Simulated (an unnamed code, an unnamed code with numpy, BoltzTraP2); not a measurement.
# Rb3SCl (invented, antiperovskite type): deformation potentials from strained cells, part 2 of 2

Aim: how do the band edges of Rb3SCl (invented, antiperovskite type) move and split under small strains? The cell was relaxed beforehand at this level; its volume lies 17.8 % under that of the starting entry.

unnamed code; DFT PBE, scalar-relativistic, plane waves, PAW.

So far. Step 6 (Strained cell: along z, +0.5 %): At this level the gap is 1.40 eV on the k-mesh of the self-consistent run, which can miss the band edges. Step 7 (Strained cell: along z, -0.5 %): The run ends at a pressure of 0.05 GPa.

## 8. Strained cell: shear along [111], +0.5 %

A shear along [111] gives the trigonal potential and C44.

The cell differs from the one that the last finished run ended in (c 6.263 → 6.295 Å, α 90.0 → 89.4°, β 90.0 → 89.4°, γ 90.0 → 89.4°).

The input, input.yaml:

```yaml
crystal:
  lattice:
    - [6.2948550872, 0.0314742754, 0.0314742754]
    - [0.0314742754, 6.2948550872, 0.0314742754]
    - [0.0314742754, 0.0314742754, 6.2948550872]
  atoms:
    - { symbol: Cl, position: [0.0, 0.0, 0.0] }
    - { symbol: S, position: [0.5, 0.5, 0.5] }
    - { symbol: Rb, position: [0.5, 0.5, 0.0] }
    - { symbol: Rb, position: [0.5, 0.0, 0.5] }
    - { symbol: Rb, position: [0.0, 0.5, 0.5] }
kpoints:
  mp_grid: { grid: [4, 4, 4] }
hamiltonian:
  xc: pbe
scf:
  occupations: { method: gaussian, width: 0.01 }
  n_extra_bands: 9
output:
  forces: true
  stress: true
  eigenvalues: true
  eigenstates: { kpoints: [[0.0, 0.0, 0.0], [0.0, 0.0, 0.0]] }
  write_potential: true
  volumetric_format: npy
```

The run is started by

```bash
$ dft run input.yaml --threads 4 --pin off --max-ram 9216MiB --backend cpu --events-out ev --progress --plain --runs-dir out
```

Numbers of over 12 decimals in the logs are rounded to 6 here.

The log of the run:

```text
[...]
Crystal: 5 atoms, lattice volume = 249.416 Å³
Basis set: ecut = 420 eV, 4885 PW (Γ), exchange–correlation on 90×90×90 points (8 copies of the dense FFT grid, shifted against one another)
Bands: 29, of which v1, the nominal top of the filled ones, is band 20 counted from 1 (19 counted from 0)
Symmetry: 12 space group operations
[...]
k-points: 13 of 64
[...]
k-point 0: bands = [... 16 lower, -0.1549, 1.7954, 1.7961, 1.7961, 3.2034, 5.2882, 5.2882, 5.9667, ... 5 higher]
  k-point 1: bands = [... 16 lower, -0.1603, 1.3545, 1.7537, 1.7538, 3.6531, 5.2896, 5.6112, 6.1196, ... 5 higher]
  k-point 2: bands = [... 16 lower, -0.1653, 0.9865, 1.7134, 1.7138, 4.5588, 4.6391, 6.1619, 6.3045, ... 5 higher]
  k-point 12: bands = [... 16 lower, -0.1966, 0.8403, 0.8625, 0.8625, 5.6617, 5.9006, 5.9910, 5.9910, ... 5 higher]
[key lines of the parts left out:]
SCF converged after 6 iterations
Free energy (F): -11789.611499 eV
Fermi energy:    2.499775 eV
P = ⅓ Tr σ = -0.0003 GPa (-0.003 kbar)
```

It took 1.9 s on 4 threads of Arm Neoverse V2, shared host; peak memory 0.55 GiB.

From the run's Fermi level; bands 1 to 20 are filled. Levels at the listed points:

```tsv
k1	k2	k3	band 18 (eV)	band 19 (eV)	band 20 (eV)	band 21 (eV)	band 22 (eV)	band 23 (eV)
0	0	0	-0.7044	-0.7036	-0.7036	0.7036	2.788	2.788
0	0	0	-0.7044	-0.7036	-0.7036	0.7036	2.788	2.788
```

The run ends at a pressure of 0.00 GPa.

## 9. Strained cell: shear along [111], -0.5 %

The same strain reversed: the difference of the two runs gives the linear term.

The cell differs from the one that the last finished run ended in (α 89.4 → 90.6°, β 89.4 → 90.6°, γ 89.4 → 90.6°).

Changes to input.yaml since step 8:

```diff
@@ -2,5 +2,5 @@
   lattice:
-    - [6.2948550872, 0.0314742754, 0.0314742754]
-    - [0.0314742754, 6.2948550872, 0.0314742754]
-    - [0.0314742754, 0.0314742754, 6.2948550872]
+    - [6.2948550872, -0.0314742754, -0.0314742754]
+    - [-0.0314742754, 6.2948550872, -0.0314742754]
+    - [-0.0314742754, -0.0314742754, 6.2948550872]
   atoms:
```

The log of the run:

```text
[...]
Crystal: 5 atoms, lattice volume = 249.416 Å³
Basis set: ecut = 420 eV, 4897 PW (Γ), exchange–correlation on 90×90×90 points (8 copies of the dense FFT grid, shifted against one another)
Bands: 29, of which v1, the nominal top of the filled ones, is band 20 counted from 1 (19 counted from 0)
Symmetry: 12 space group operations
[...]
k-points: 13 of 64
[...]
k-point 0: bands = [... 16 lower, -0.1553, 1.7956, 1.7956, 1.7967, 3.2033, 5.2882, 5.2882, 5.9779, ... 5 higher]
  k-point 1: bands = [... 16 lower, -0.1602, 1.3546, 1.7537, 1.7540, 3.6531, 5.2896, 5.6112, 6.1202, ... 5 higher]
  k-point 2: bands = [... 16 lower, -0.1652, 0.9866, 1.7136, 1.7138, 4.5587, 4.6391, 6.1618, 6.3046, ... 5 higher]
  k-point 12: bands = [... 16 lower, -0.1956, 0.8477, 0.8477, 0.8702, 5.6621, 5.9296, 5.9296, 6.0232, ... 5 higher]
[key lines of the parts left out:]
SCF converged after 6 iterations
Free energy (F): -11789.611480 eV
Fermi energy:    2.500040 eV
P = ⅓ Tr σ = -0.0003 GPa (-0.003 kbar)
```

It took 1.9 s on 4 threads; peak memory 0.55 GiB.

From the run's Fermi level; bands 1 to 20 are filled. Levels at the listed points:

```tsv
k1	k2	k3	band 18 (eV)	band 19 (eV)	band 20 (eV)	band 21 (eV)	band 22 (eV)	band 23 (eV)
0	0	0	-0.7044	-0.7044	-0.7033	0.7033	2.788	2.788
0	0	0	-0.7044	-0.7044	-0.7033	0.7033	2.788	2.788
```

The run ends at a pressure of 0.00 GPa.

## 10. Deformation potentials

Levels of different cells share no zero. Differences between bands need none; single edges are taken against the potential at the nuclei and a deep semicore band.

This step: DFT PBE, scalar-relativistic, plane waves, PAW (unnamed code with numpy post-processing).

This step gave:

```yaml
bulk_modulus: 10.6 GPa
conduction_volume_potential: 1.148 eV, from the deepest semicore band
valence_volume_potential: 0.887 eV, from the deepest semicore band
c11: 28.3 GPa
c12: 1.7 GPa
c44: 2.7 GPa
shear_deformation_potential_b: -1.338 eV (Bir-Pikus, valence band at Γ)
shear_deformation_potential_d: -0.037 eV (Bir-Pikus, valence band at Γ)
effective_acoustic_potentials: 1.15, 2.43 eV, electrons and holes, as the scattering model takes them: the volume part, with a shear part where a uniaxial potential or b and d were obtained; below cubic symmetry the r.m.s. over the strain directions that were run, each counted once
volume_deformation_potential_of_the_gap: 0.26 eV, dE_gap/dlnV
pressure_coefficient_of_the_gap: -24.6 meV/GPa
```

Central differences at +-0.005; hydro per unit volume strain; trig: xy = yz = xz; mean over a degenerate set; potential at the nuclei: smooth potential under a Gaussian of 0.2 Å, mean over atoms; neither reference gives absolute potentials. Deformation, by row:

```tsv
strain	band	point	kx (Å⁻¹)	ky (Å⁻¹)	kz (Å⁻¹)	dE/d(strain), from the electrostatic potential at the nuclei (eV)	the same from the deepest semicore band (eV)	lowest branch less the mean (eV)	highest branch less the mean (eV)
hydro	conduction	Γ	0	0	0	0.432	1.148	-	-
hydro	valence	Γ	0	0	0	0.172	0.887	0	0
zz	conduction	Γ	0	0	0	0.424	1.66	-	-
zz	valence	Γ	0	0	0	0.161	1.397	-2.675	1.338
trig	conduction	Γ	0	0	0	0.002	0.007	-	-
trig	valence	Γ	0	0	0	-0.009	-0.005	-0.127	0.064
```

One per cent more volume, by uniform scaling, moves the gap of 1.41 eV by +3 meV.

## 11. Outcome

| Property | Result |
| --- | --- |
| bulk modulus | 10.6 GPa |
| conduction volume potential | 1.148 eV, from the deepest semicore band |
| valence volume potential | 0.887 eV, from the deepest semicore band |
| C11 | 28.3 GPa |
| C12 | 1.7 GPa |
| C44 | 2.7 GPa |
| shear deformation potential b | -1.338 eV (Bir-Pikus, valence band at Γ) |
| shear deformation potential d | -0.037 eV (Bir-Pikus, valence band at Γ) |
| effective acoustic potentials | 1.15, 2.43 eV, electrons and holes, as the scattering model takes them: the volume part, with a shear part where a uniaxial potential or b and d were obtained; below cubic symmetry the r.m.s. over the strain directions that were run, each counted once |
| volume deformation potential of the gap | 0.26 eV, dE_gap/dlnV |
| pressure coefficient of the gap | -24.6 meV/GPa |

The gap changes by 0.26 eV per unit of uniform volume strain, and by -25 meV per GPa of hydrostatic pressure. The gap hardly moves with uniform scaling of the cell. Differences between bands need no reference. Shifts of a single edge depend on the reference, and neither one used here is absolute. Spin–orbit coupling is left out, which can shift and split bands of the heavier elements. The structure was built on a prototype and is not known to exist; its stability against other structures was not tested. A zone-centre mode is imaginary: this structure is unstable and would distort.

[Launcher and loader lines and one remark on files are left out of these logs.]

[Logs are printed without paths, hosts, clocks, repeated set-up lines and the standing remarks that a program may print on its own settings, such as how far it seeks lower states.]

[Hosts, paths, dates, database ids (printed as entryN), source tags and the programs' standing remarks are cut or masked in the printed files.]
